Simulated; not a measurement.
# 2H-WS2 on NbC(111): work function and capacitance, part 2 of 5

How does 2H-WS2 on NbC(111) act as a gate dielectric or work-function layer?

Plane-wave DFT, PBE-D3(BJ), built-in PAW.

So far, work function, upper face (eV): step 2 (the bare metal) 4.38.

### 3. Film on the metal, relaxed, 10 atoms, units 1

System of this step: 1 unit of 2H-WS2 on NbC(111). The cell holds 10 atoms: 4 Nb, 3 C, 2 S and 1 W. Cell: a = 3.180 Å, b = 3.180 Å, c = 32.280 Å, α = 90.0°, β = 90.0°, γ = 120.0°. Regions: metal, 7 atoms (4 Nb and 3 C); film, 3 atoms (2 S and 1 W). Vacuum lies along c.

The structure is relaxed first, because levels and dipoles at a surface follow the positions of the outer atoms.

The input, input.yaml:

```yaml
crystal:
  lattice:
    - [3.18, 0.0, 0.0]
    - [-1.59, 2.753960784, 0.0]
    - [0.0, 0.0, 32.2804043487]
  atoms:
    - { symbol: Nb, position: [0.66666667, 0.33333333, 0.2788069165] }
    - { symbol: C, position: [0.0, 0.0, 0.3185874184] }
    - { symbol: Nb, position: [0.33333333, 0.66666667, 0.3583679203] }
    - { symbol: C, position: [0.66666667, 0.33333333, 0.3981484222] }
    - { symbol: Nb, position: [0.0, 0.0, 0.437928924] }
    - { symbol: C, position: [0.33333333, 0.66666667, 0.4777094259] }
    - { symbol: Nb, position: [0.66666667, 0.33333333, 0.5174899278] }
    - { symbol: S, position: [3.3e-09, 0.9999999967, 0.6135234213] }
    - { symbol: W, position: [0.6666666733, 0.3333333267, 0.6673582524] }
    - { symbol: S, position: [3.3e-09, 0.9999999967, 0.7211930835] }
kpoints:
  mp_grid: { grid: [12, 12, 1] }
hamiltonian:
  xc: pbe
  dispersion: d3bj
scf:
  occupations: { method: fermi_dirac, width: 0.1 }
  convergence: { dr2_threshold: 1.0e-09 }
efield:
  axis: 3
  dipole_correction: true
  ramp_position: 0.97
  ramp_width: 0.06
relax:
  f_tol: 0.01
  max_steps: 90
  constraints: [{ sites: [0, 1, 2] }]
output:
  write_potential: true
  write_density: true
  volumetric_format: npy
```

Launch:

```sh
$ dft run input.yaml --threads 4 --pin off --max-ram 12288MiB --backend cpu --events-out ev --progress --plain --runs-dir out
```

Numbers of over 12 decimals in the logs are rounded to 6 here.

Log:

```text
[...]
Crystal: 10 atoms, lattice volume = 282.699 Å³
Basis set: ecut = 420 eV, 5543 PW (Γ), exchange–correlation on 48×48×432 points (8 copies of the dense FFT grid, shifted against one another)
Bands: 55, of which v1, the nominal top of the filled ones, is band 45 counted from 1 (44 counted from 0)
Symmetry: 6 space group operations
[...]
k-points: 19 of 144 (time reversal used)
[...]
SCF iter   1: F=—  HF=-31158.465439 eV  |F-HF|=—  |Δ(HF+E_count)|=         —  Δρ=6.02e-3  dr2=1.73e0  ethr=1.77e-3  p=-0.005 e·Å  D=-3.07e-3 V/Å  ΔV_dip=0.10 eV  dr2_dipole=4.30e-1  V_vac-E_F(+/−)=4.85/4.75 eV  ⟨swp⟩=7.7  Hψ=5141  notcnv=0
[...]
SCF iter  13: F=-31158.430828 eV  HF=-31158.430828 eV  |F-HF|=4.33e-10  |Δ(HF+E_count)|=   2.49e-9  Δρ=1.41e-7  dr2=1.36e-10  ethr=1.11e-12  p=-0.010 e·Å  D=-6.24e-3 V/Å  ΔV_dip=0.20 eV  dr2_dipole=2.92e-11  V_vac-E_F(+/−)=4.70/4.50 eV  ⟨swp⟩=8.7  Hψ=6433  notcnv=0
SCF 1 converged in 13 iterations: F = -31158.430828 eV  dr2 = 1.36e-10
[...]
relax step   1: F+E_penalty+E_count = -31158.43082783 eV  Δ(F+E_penalty+E_count) = +0.000e0 eV  max|allowed force component| = 2.550e0 eV/Å  Δτ_max = 0.0000 Å  (13 SCF iters, accepted)
[...]
SCF iter  12: F=-31158.997506 eV  HF=-31158.997506 eV  |F-HF|=9.39e-10  |Δ(HF+E_count)|=   7.82e-9  Δρ=4.75e-7  dr2=9.75e-10  ethr=1.11e-12  p=0.005 e·Å  D=2.91e-3 V/Å  ΔV_dip=-0.09 eV  dr2_dipole=1.46e-10  V_vac-E_F(+/−)=4.38/4.48 eV  ⟨swp⟩=7.7  Hψ=7807  notcnv=0
SCF 2 converged in 12 iterations: F = -31158.997506 eV  dr2 = 9.75e-10
relax step   2: F+E_penalty+E_count = -31158.99750622 eV  Δ(F+E_penalty+E_count) = -5.667e-1 eV  max|allowed force component| = 5.576e-1 eV/Å  Δτ_max = 0.1974 Å  (12 SCF iters, accepted)
[...]
SCF iter  11: F=-31159.079803 eV  HF=-31159.079803 eV  |F-HF|=4.69e-10  |Δ(HF+E_count)|=   3.12e-9  Δρ=2.54e-7  dr2=2.33e-10  ethr=1.11e-12  p=0.005 e·Å  D=3.51e-3 V/Å  ΔV_dip=-0.11 eV  dr2_dipole=8.44e-12  V_vac-E_F(+/−)=4.37/4.48 eV  ⟨swp⟩=9.1  Hψ=6705  notcnv=0
SCF 3 converged in 11 iterations: F = -31159.079803 eV  dr2 = 2.33e-10
relax step   3: F+E_penalty+E_count = -31159.07980290 eV  Δ(F+E_penalty+E_count) = -8.230e-2 eV  max|allowed force component| = 3.191e-1 eV/Å  Δτ_max = 0.1948 Å  (11 SCF iters, accepted)
[... from here on, the SCF cycles and remarks between the steps are left out ...]
relax step   4: F+E_penalty+E_count = -31159.16377479 eV  Δ(F+E_penalty+E_count) = -8.397e-2 eV  max|allowed force component| = 3.274e-1 eV/Å  Δτ_max = 0.1950 Å  (11 SCF iters, accepted)
relax step   5: F+E_penalty+E_count = -31159.25827351 eV  Δ(F+E_penalty+E_count) = -9.450e-2 eV  max|allowed force component| = 4.286e-1 eV/Å  Δτ_max = 0.1950 Å  (10 SCF iters, accepted)
relax step   6: F+E_penalty+E_count = -31159.36839998 eV  Δ(F+E_penalty+E_count) = -1.101e-1 eV  max|allowed force component| = 4.407e-1 eV/Å  Δτ_max = 0.1949 Å  (10 SCF iters, accepted)
relax step   7: F+E_penalty+E_count = -31159.48692605 eV  Δ(F+E_penalty+E_count) = -1.185e-1 eV  max|allowed force component| = 4.032e-1 eV/Å  Δτ_max = 0.1908 Å  (10 SCF iters, accepted)
relax step   8: F+E_penalty+E_count = -31159.60459747 eV  Δ(F+E_penalty+E_count) = -1.177e-1 eV  max|allowed force component| = 4.350e-1 eV/Å  Δτ_max = 0.1939 Å  (10 SCF iters, accepted)
relax step   9: F+E_penalty+E_count = -31159.68560286 eV  Δ(F+E_penalty+E_count) = -8.101e-2 eV  max|allowed force component| = 4.178e-1 eV/Å  Δτ_max = 0.1966 Å  (10 SCF iters, accepted)
relax step  10: F+E_penalty+E_count = -31159.70959133 eV  Δ(F+E_penalty+E_count) = -2.399e-2 eV  max|allowed force component| = 1.871e-1 eV/Å  Δτ_max = 0.1466 Å  (11 SCF iters, accepted)
relax step  11: F+E_penalty+E_count = -31159.71429661 eV  Δ(F+E_penalty+E_count) = -4.705e-3 eV  max|allowed force component| = 4.079e-2 eV/Å  Δτ_max = 0.0338 Å  (9 SCF iters, accepted)
relax step  12: F+E_penalty+E_count = -31159.71441310 eV  Δ(F+E_penalty+E_count) = -1.165e-4 eV  max|allowed force component| = 2.194e-2 eV/Å  Δτ_max = 0.0089 Å  (7 SCF iters, accepted)
SCF iter   1: F=—  HF=-31159.714429 eV  |F-HF|=—  |Δ(HF+E_count)|=         —  Δρ=1.04e-4  dr2=8.10e-5  ethr=8.37e-7  p=0.010 e·Å  D=6.47e-3 V/Å  ΔV_dip=-0.21 eV  dr2_dipole=1.77e-6  V_vac-E_F(+/−)=4.29/4.49 eV  ⟨swp⟩=2.1  Hψ=1874  notcnv=0
[...]
SCF iter   6: F=-31159.714440 eV  HF=-31159.714440 eV  |F-HF|=2.88e-9  |Δ(HF+E_count)|=   5.30e-9  Δρ=3.68e-7  dr2=5.09e-10  ethr=1.11e-12  p=0.010 e·Å  D=6.49e-3 V/Å  ΔV_dip=-0.21 eV  dr2_dipole=5.99e-11  V_vac-E_F(+/−)=4.28/4.49 eV  ⟨swp⟩=8.2  Hψ=7843  notcnv=0
SCF 13 converged in 6 iterations: F = -31159.714440 eV  dr2 = 5.09e-10
relax step  13: F+E_penalty+E_count = -31159.71443986 eV  Δ(F+E_penalty+E_count) = -2.676e-5 eV  max|allowed force component| = 4.836e-3 eV/Å  Δτ_max = 0.0021 Å  (6 SCF iters, accepted)
NSCF: frozen V_eff on 19 k-points
[...]
SCF converged after 6 iterations
Free energy (F): -31159.714440 eV
[...]
Internal energy: -31159.561999 eV  (E = F + TS)
E sigma→0 (E₀):  -31159.638220 eV
Entropy (-TS):   -0.152441 eV (-15.244 meV/atom)
Fermi energy:    5.856229 eV
Dipole field:    D = 0.006501 V/Å  (p = 0.010156 e·Å, saw-weighted, corrected)
Work function:   Φ+ = 4.2846 eV   Φ− = 4.4944 eV
[...]
--- Forces (eV/Å), atoms counted from 1 ---
  atom   1  Nb     0.00000000     0.00000000     2.28563081
  atom   2  C     -0.00000000    -0.00000000    -1.45261092
  atom   3  Nb    -0.00000000    -0.00000000    -0.83336978
  atom   4  C      0.00000000    -0.00000000    -0.00091864
  atom   5  Nb    -0.00000000     0.00000000    -0.00201145
  atom   6  C     -0.00000000     0.00000000     0.00483575
  atom   7  Nb     0.00000000    -0.00000000    -0.00118292
  atom   8  S     -0.00000000     0.00000000     0.00059110
  atom   9  W     -0.00000000     0.00000000    -0.00044020
  atom  10  S      0.00000000    -0.00000000    -0.00052979
  max |Σ_I F_I| component: 6.06e-6 eV/Å
--- Band table (eV; the first three rows and the last of 19) ---
  k-point 0: bands = [... 41 lower, 4.6906, 4.6906, 4.7344, 5.4113, 5.6772, 5.6772, 5.8286, 5.8286, ... 6 higher]
  k-point 1: bands = [... 41 lower, 4.3863, 4.7720, 4.8711, 5.3147, 5.4568, 5.5765, 6.0369, 6.1124, ... 6 higher]
  k-point 2: bands = [... 41 lower, 3.8390, 4.9262, 5.0551, 5.1398, 5.5355, 5.7359, 5.9890, 6.3528, ... 6 higher]
  k-point 18: bands = [... 41 lower, 5.1788, 5.2040, 5.4258, 5.6227, 6.1378, 6.5857, 7.1923, 7.2915, ... 6 higher]
--- Relaxed structure (13 steps of the walk, 13 accepted, 0 SCFs on fresh bases) ---
  F+E_penalty+E_count = -31159.71443986 eV   max|allowed force component| = 4.836e-3 eV/Å
  atoms:
    - { symbol: Nb, position: [0.666667, 0.333333, 0.278807] }
    - { symbol: C, position: [1.5103809062346412e-17, 1.4802973606523377e-17, 0.3185874184] }
    - { symbol: Nb, position: [0.333333, 0.666667, 0.3583679203] }
    - { symbol: C, position: [0.666667, 0.333333, 0.398688] }
    - { symbol: Nb, position: [1.775790968640598e-17, 1.480297360652322e-17, 0.439342] }
    - { symbol: C, position: [0.333333, 0.666667, 0.478297] }
    - { symbol: Nb, position: [0.666667, 0.333333, 0.514250] }
    - { symbol: S, position: [5.551115123125783e-17, 1.0, 0.572287] }
    - { symbol: W, position: [0.666667, 0.333333, 0.622834] }
    - { symbol: S, position: [5.551115123125783e-17, 1.0, 0.671285] }
```

Elapsed: 1.9 min, on 4 threads of Arm Neoverse V1, shared host; peak memory 0.78 GiB.

Relaxation path:

```tsv
step	energy less that of the first step (eV)	largest force component (eV/Å)
1	0.0000	2.5497
2	-0.5667	0.5576
3	-0.6490	0.3191
4	-0.7329	0.3274
5	-0.8274	0.4286
6	-0.9376	0.4407
7	-1.0561	0.4032
8	-1.1738	0.4350
9	-1.2548	0.4178
10	-1.2788	0.1871
11	-1.2835	0.0408
12	-1.2836	0.0219
13	-1.2836	0.0048
```

Forces are held to the 6 operations that the run works with; a distortion that breaks them can't arise in this run.

The atoms that moved most (Å):

```tsv
atom	dx	dy	dz	length
S10	0.000	0.000	-1.611	1.611
W9	0.000	0.000	-1.437	1.437
S8	0.000	0.000	-1.331	1.331
Nb7	0.000	0.000	-0.105	0.105
Nb5	0.000	0.000	0.046	0.046
C6	0.000	0.000	0.019	0.019
C4	0.000	0.000	0.017	0.017
```

This step gave:

```yaml
energy_at_zero_smearing: -31159.6382 eV
work_function_upper_face: 4.285 eV
dipole_along_the_normal: 0.01016 e·Å
step_between_the_vacuum_levels: -0.2098 eV
```

Running mean over 2.568 and then 6.476 Å of the planar mean; the ramp of the sawtooth is left out. The electron's electrostatic potential energy less the Fermi level by z:

```tsv
z (Å)	electron's electrostatic potential energy less the Fermi level (eV)
3.5	4.41
4.0	4.27
4.5	3.88
5.0	3.15
5.5	2.18
6.0	1.05
6.5	-0.205
7.0	-1.49
7.5	-2.79
8.0	-4.09
8.5	-5.40
9.0	-6.70
9.5	-7.98
10.0	-9.22
10.5	-10.4
11.0	-11.3
11.5	-11.9
12.0	-12.3
12.5	-12.6
13.0	-12.7
13.5	-12.7
14.0	-12.7
14.5	-12.6
15.0	-12.4
15.5	-12.1
16.0	-12.1
16.5	-12.1
17.0	-12.1
17.5	-12.0
18.0	-11.9
18.5	-11.5
19.0	-10.8
19.5	-9.90
20.0	-8.88
20.5	-7.72
21.0	-6.53
21.5	-5.46
22.0	-4.43
22.5	-3.23
23.0	-1.94
23.5	-0.653
24.0	0.633
24.5	1.84
25.0	2.78
25.5	3.45
26.0	3.91
26.5	4.17
27.0	4.26
27.5	4.28
28.0	4.29
28.5	4.29
```

The relaxation took 13 steps and lowered the energy by 1.3 eV; the largest force on the free atoms ends at 0.0048 eV/Å.

The work function is now 4.28 eV, -0.10 eV from the bare metal.

### 4. Single point, 10 atoms, units 1, field 0.1 V/Å

A sawtooth potential applies the field, turning back in the middle of the vacuum. With the dipole correction the typed value is the field outside the slab. The induced dipole is small, so the SCF threshold is tight.

The input, input.yaml:

```yaml
crystal:
  lattice:
    - [3.18, 0.0, 0.0]
    - [-1.59, 2.753960784, 0.0]
    - [0.0, 0.0, 32.2804043487]
  atoms:
    - { symbol: Nb, position: [0.6666666667, 0.3333333333, 0.2788069165] }
    - { symbol: C, position: [0.0, 0.0, 0.3185874184] }
    - { symbol: Nb, position: [0.3333333333, 0.6666666667, 0.3583679203] }
    - { symbol: C, position: [0.6666666667, 0.3333333333, 0.3986878598] }
    - { symbol: Nb, position: [0.0, 0.0, 0.4393419383] }
    - { symbol: C, position: [0.3333333333, 0.6666666667, 0.4782973456] }
    - { symbol: Nb, position: [0.6666666667, 0.3333333333, 0.5142504401] }
    - { symbol: S, position: [0.0, 1.0, 0.5722872437] }
    - { symbol: W, position: [0.6666666667, 0.3333333333, 0.6228339461] }
    - { symbol: S, position: [0.0, 1.0, 0.6712846855] }
kpoints:
  mp_grid: { grid: [12, 12, 1] }
hamiltonian:
  xc: pbe
  dispersion: d3bj
scf:
  occupations: { method: fermi_dirac, width: 0.1 }
  convergence: { dr2_threshold: 1.0e-10 }
efield:
  axis: 3
  dipole_correction: true
  ramp_position: 0.9114
  ramp_width: 0.1091
  amplitude: 0.1
output:
  write_potential: true
  write_density: true
  volumetric_format: npy
```

Log:

```text
[...]
Crystal: 10 atoms, lattice volume = 282.699 Å³
Basis set: ecut = 420 eV, 5543 PW (Γ)
Bands: 55, of which v1, the nominal top of the filled ones, is band 45 counted from 1 (44 counted from 0)
Symmetry: 6 space group operations
[...]
k-points: 19 of 144 (time reversal used)
[...]
SCF iter   1: F=—  HF=-31173.559040 eV  |F-HF|=—  |Δ(HF+E_count)|=         —  Δρ=1.08e-1  dr2=1.00e2  ethr=3.10e-3  p=0.075 e·Å  D=4.80e-2 V/Å  ΔV_dip=-1.55 eV  dr2_dipole=1.92e-1  V_vac-E_F(+/−)=6.54/5.28 eV  ⟨swp⟩=9.1  Hψ=5419  notcnv=0
[...]
SCF iter  15: F=-31159.719301 eV  HF=-31159.719301 eV  |F-HF|=2.55e-11  |Δ(HF+E_count)|=  3.64e-11  Δρ=8.50e-8  dr2=2.79e-11  ethr=1.00e-12  p=0.087 e·Å  D=5.56e-2 V/Å  ΔV_dip=-1.80 eV  dr2_dipole=2.42e-12  V_vac-E_F(+/−)=4.89/3.88 eV  ⟨swp⟩=7.5  Hψ=4400  notcnv=0
SCF 1 converged in 15 iterations: F = -31159.719301 eV  dr2 = 2.79e-11
[...]
SCF converged after 15 iterations
Free energy (F): -31159.719301 eV
[...]
Internal energy: -31159.567124 eV  (E = F + TS)
E sigma→0 (E₀):  -31159.643212 eV
Entropy (-TS):   -0.152177 eV (-15.218 meV/atom)
Fermi energy:    5.832434 eV
Dipole field:    D = 0.055622 V/Å  (p = 0.086897 e·Å, saw-weighted, corrected)
Work function:   not extracted (applied field tilts the vacuum); planar V_es + V_field profile in the machine report
[...]
--- Band table (eV; the first three rows and the last of 19) ---
  k-point 0: bands = [... 41 lower, 4.6667, 4.6667, 4.7118, 5.3680, 5.6540, 5.6540, 5.8055, 5.8055, ... 6 higher]
  k-point 1: bands = [... 41 lower, 4.3625, 4.7483, 4.8465, 5.2864, 5.4254, 5.5533, 6.0097, 6.0892, ... 6 higher]
  k-point 2: bands = [... 41 lower, 3.8175, 4.8997, 5.0318, 5.1144, 5.5110, 5.7127, 5.9627, 6.3263, ... 6 higher]
  k-point 18: bands = [... 41 lower, 5.1553, 5.1835, 5.4022, 5.5997, 6.1163, 6.5621, 7.1696, 7.2683, ... 6 higher]
```

Elapsed: 16 s, on 4 threads; peak memory 0.8 GiB.

Numbers from this step:

| Quantity | Value |
| --- | --- |
| energy at zero smearing | -31159.6432 eV |
| dipole along the normal | 0.08690 e·Å |

The dipole is 0.0869 e·Å.

### 5. Atoms held, 10 atoms, units 1, field -0.1 V/Å

Changes to input.yaml since step 4:

```diff
@@ -29,3 +29,3 @@
   ramp_width: 0.1091
-  amplitude: 0.1
+  amplitude: -0.1
 output:
```

Log:

```text
[...]
Crystal: 10 atoms, lattice volume = 282.699 Å³
Basis set: ecut = 420 eV, 5543 PW (Γ)
Bands: 55, of which v1, the nominal top of the filled ones, is band 45 counted from 1 (44 counted from 0)
Symmetry: 6 space group operations
[...]
k-points: 19 of 144 (time reversal used)
[...]
SCF iter   1: F=—  HF=-31173.589266 eV  |F-HF|=—  |Δ(HF+E_count)|=         —  Δρ=1.08e-1  dr2=1.01e2  ethr=3.10e-3  p=-0.075 e·Å  D=-4.80e-2 V/Å  ΔV_dip=1.55 eV  dr2_dipole=1.60e-1  V_vac-E_F(+/−)=5.27/6.55 eV  ⟨swp⟩=9.1  Hψ=5407  notcnv=0
[...]
SCF iter  15: F=-31159.717270 eV  HF=-31159.717270 eV  |F-HF|=6.18e-11  |Δ(HF+E_count)|=  4.37e-11  Δρ=9.72e-8  dr2=4.25e-11  ethr=1.00e-12  p=-0.067 e·Å  D=-4.26e-2 V/Å  ΔV_dip=1.37 eV  dr2_dipole=3.48e-12  V_vac-E_F(+/−)=3.61/5.06 eV  ⟨swp⟩=7.4  Hψ=4466  notcnv=0
SCF 1 converged in 15 iterations: F = -31159.717270 eV  dr2 = 4.25e-11
[...]
SCF converged after 15 iterations
Free energy (F): -31159.717270 eV
[...]
Internal energy: -31159.564559 eV  (E = F + TS)
E sigma→0 (E₀):  -31159.640914 eV
Entropy (-TS):   -0.152711 eV (-15.271 meV/atom)
Fermi energy:    5.864749 eV
Dipole field:    D = -0.042587 V/Å  (p = -0.066534 e·Å, saw-weighted, corrected)
Work function:   not extracted (applied field tilts the vacuum); planar V_es + V_field profile in the machine report
[...]
--- Band table (eV; the first three rows and the last of 19) ---
  k-point 0: bands = [... 41 lower, 4.6991, 4.6991, 4.7418, 5.4393, 5.6851, 5.6851, 5.8365, 5.8365, ... 6 higher]
  k-point 1: bands = [... 41 lower, 4.3948, 4.7805, 4.8803, 5.3271, 5.4733, 5.5843, 6.0490, 6.1202, ... 6 higher]
  k-point 2: bands = [... 41 lower, 3.8453, 4.9374, 5.0632, 5.1500, 5.5446, 5.7439, 5.9999, 6.3641, ... 6 higher]
  k-point 18: bands = [... 41 lower, 5.1871, 5.2093, 5.4341, 5.6304, 6.1440, 6.5941, 7.1997, 7.2993, ... 6 higher]
```

Wall time 16 s (4 threads); peak memory 0.81 GiB; 62 s of CPU time.

Numbers from this step:

```yaml
energy_at_zero_smearing: -31159.6409 eV
dipole_along_the_normal: -0.06653 e·Å
```

The dipole is -0.0665 e·Å.

### 6. Response with the atoms held, 10 atoms, units 1

This step: plane-wave DFT, PBE-D3(BJ), built-in PAW; a film on a metal in a field, atoms held.

The two fields give this film's response with the atoms held: the electronic part.

This step gave:

* equivalent conductor thickness p/(ε₀AE): 15.85 Å
* distance between the outer atoms: 12.67 Å
* vacuum-equivalent thickness: -0.9966 Å
* film thickness: 5.069 Å

Local field over the applied field, running mean. From the potentials at -0.1 and 0.1 V/Å; running mean over 2.568 and then 6.476 Å. Table of local field over applied field by z:

z (Å), local field over applied field and a bar from the least value:
```
        5      0.776 ############################
        6      0.628 #######################
        7      0.472 #################
        8      0.320 ############
        9      0.176 ######
       10      0.062 ##
       11      0.006 
       12     -0.004 
       13      0.000 
       14     -0.001 
       15      0.000 
       16      0.001 
       17      0.005 
       18      0.013 #
       19      0.044 ##
       20      0.122 #####
       21      0.249 #########
       22      0.397 ##############
       23      0.548 ####################
       24      0.698 #########################
       25      0.833 ##############################
       26      0.766 ############################
```

Electrons, planar mean, per unit field. The induced electron density by z:

```tsv
z (Å)	induced electron density (e/Å³ per V/Å)
5	2.0e-4
6	9.6e-4
7	0.00311
8	0.00234
9	-3.6e-4
10	8.3e-5
11	2.4e-5
12	-1.3e-5
13	6.6e-5
14	-1.1e-6
15	-4.1e-5
16	8.9e-6
17	4.7e-5
18	-1.5e-4
19	1.6e-4
20	-0.00101
21	2.7e-4
22	-0.00125
23	-0.00290
24	-5.6e-4
25	-7.3e-5
26	-8.3e-6
```

By hand: between -0.1 and 0.1 V/Å the dipole changes by 0.1534 e·Å, a slope of 0.7672 e·Å²/V. A perfect conductor of thickness t has p = ε₀AEt, so t = 180.95 × 0.7672 / 8.758 = 15.85 Å (e/ε₀ = 180.95 V·Å, A in Å²).

From the metal's top layer to the film's top atom it is 5.1 Å, gap included. Seen from far outside, the potential is that of a bare conductor whose surface lies 1.00 Å over the top atom: the vacuum-equivalent thickness, -1.00 Å.

(Part 2 of 5 ends here.)

[Logs are printed without paths, hosts, clocks, repeated set-up lines and the standing remarks that a program may print on its own settings, such as how far it seeks lower states.]

[Hosts, paths, dates, database ids (printed as entryN), source tags and the programs' standing remarks are cut or masked in the printed files.]

[Maps of the electrostatic potential energy from the program leave out the sawtooth potential of an applied field or a dipole correction, so their vacuum need not be flat; planar profiles and work functions include it.]
